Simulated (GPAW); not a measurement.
```
! title: S/W(100): work function by functional and basis
! method: GPAW, PAW setups; slab in vacuum (and 2 further levels or steps)
! program: GPAW 26.7.0
! settings of one run: mode pw, cutoff 400 eV, PBE, k mesh (10, 10), fermi-dirac smearing, smearing width 0.1 eV, nbands 160, dipole on, probe 4.8 Å
! cost: 10 runs, 81 min in all on 1 thread of Arm Neoverse V1, shared host (the runs of this entry)
! notes: The in-plane lattice was kept as typed, which isn’t the functional’s own and leaves some strain; spin-orbit coupling and temperature are left out.
! work function, upper and lower face: 4.528 and 4.249 eV
! dipole along the normal: -0.0152 e Å
CELL_PARAMETERS angstrom
3.16000 0.00000 0.00000
0.00000 3.16000 0.00000
0.00000 0.00000 22.01317
ATOMIC_POSITIONS crystal
W 0.00000 0.00000 0.31799
W 0.50000 0.50000 0.38977
W 0.00000 0.00000 0.46154
W 0.50000 0.50000 0.53133
W 0.00000 0.00000 0.60856
S 0.50000 0.50000 0.66184
```

[Logs are printed without paths, hosts, clocks, repeated set-up lines and the standing remarks that a program may print on its own settings, such as how far it seeks lower states.]

[Hosts, paths, dates, database ids (printed as entryN), source tags and the programs' standing remarks are cut or masked in the printed files.]
